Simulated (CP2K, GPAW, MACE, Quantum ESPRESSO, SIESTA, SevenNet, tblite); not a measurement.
# Predicting plane-wave site energies from GPAW dzp, PBE: As in place of Ge in Σ13 (320)[001] symmetric tilt boundary in Si with 25 % Ge, 14 of 14 solute atoms at the boundaries (56 atoms)

The cell holds 56 atoms: 42 Si and 14 Ge. Cell: a = 5.541 Å, b = 10.367 Å, c = 21.872 Å, α = 90.0°, β = 90.0°, γ = 74.5°. It derives from Si. Two grains of Si, mirror images, two boundaries a cell, the joint chosen and relaxed with the MACE-MP-0b2 potential; the cell scaled by Vegard's rule for 14 Ge among 56 atoms, 14 of them put at random on the 28 sites nearest the other grain and the rest on the 28 sites farthest from it; atoms relaxed with that potential at fixed cell. Lattice constants are starting values near those of PBE. Then the atoms were relaxed with MACE MP-0b3 medium in the fixed cell. Regions: lower grain, 28 atoms (24 Si and 4 Ge); upper grain, 28 atoms (10 Ge and 18 Si).

Calculated with Quantum ESPRESSO 7.5: PBE; plane waves, SSSP efficiency, 45/360 Ry; k-points Γ. The cheaper level is PBE; dzp orbitals, PAW, h 0.18 Å; k-points Γ. Each row is one cell with As in place of Ge, relaxed with MACE MP-0b3 medium; both levels solve the same cells, and energies are counted from site Ge29 at each level.

| energy from GPAW dzp, PBE (eV) | energy from plane waves (eV) | site |
| --- | --- | --- |
| 0.000 | 0 | Ge29 |
| 0.080 | 0.08470 | Ge9 |
| 0.085 | 0.08357 | Ge55 |
| 0.182 | ? | ? |
| 0.212 | 0.2072 | Ge33 |

**Question.** Fit a straight line to the rows given and interpolate to the withheld row.

Worked fit:

Take u as the energy from GPAW dzp, PBE and v as that from plane waves.

| u (eV) | v (eV) |
| --- | --- |
| 0 | 0 |
| 0.0801000 | 0.0847040 |
| 0.0847380 | 0.0835670 |
| 0.211678 | 0.207241 |

With n = 4: mean u = 0.0941290, mean v = 0.0938780, Σ(u − ū)² = 0.022963, Σ(u − ū)(v − v̄) = 0.022388. Slope b = 0.022388 / 0.022963 = 0.97495; intercept a = v̄ − b ū = 0.0021067.

At the withheld site u = 0.1818, and v = a + b u.

Prediction at 0.182: 0.1794 eV. The run gave 0.1834 eV, so the fit is low by 0.0040 eV (2.2 % of the value).

The slope of 0.97 says that GPAW dzp, PBE spreads the sites about as widely as plane waves do. Taken as it stands, without the line, its value misses the withheld site by 0.0016 eV. Among the rows given, the largest miss of the fit is at 0.080, by 0.0045 eV (2.2 % of the range of the table).

Limits: Few sites, one cell. The geometries are those of MACE MP-0b3 medium, not of DFT.

Wall times in the study that this comes from, which may hold more runs than are used here (56 atoms), on shared hosts:

| program | run | level | formula | k-mesh | basis | hardware | runs | wall time |
| --- | --- | --- | --- | --- | --- | --- | --- | --- |
| Quantum ESPRESSO's pw.x | SCF | PBE | Si3Ge | 1×1×1 | – | 4 MPI ranks of Arm Neoverse V2 | 1 | 92 s |
| Quantum ESPRESSO's pw.x | SCF | PBE, spin-polarised | Si42Ge13As | 1×1×1 | – | 4 MPI ranks of Arm Neoverse V2 | 5 | 3.6 to 3.8 min each |

[Hosts, paths, dates, database ids (printed as entryN), source tags and the programs' standing remarks are cut or masked in the printed files.]
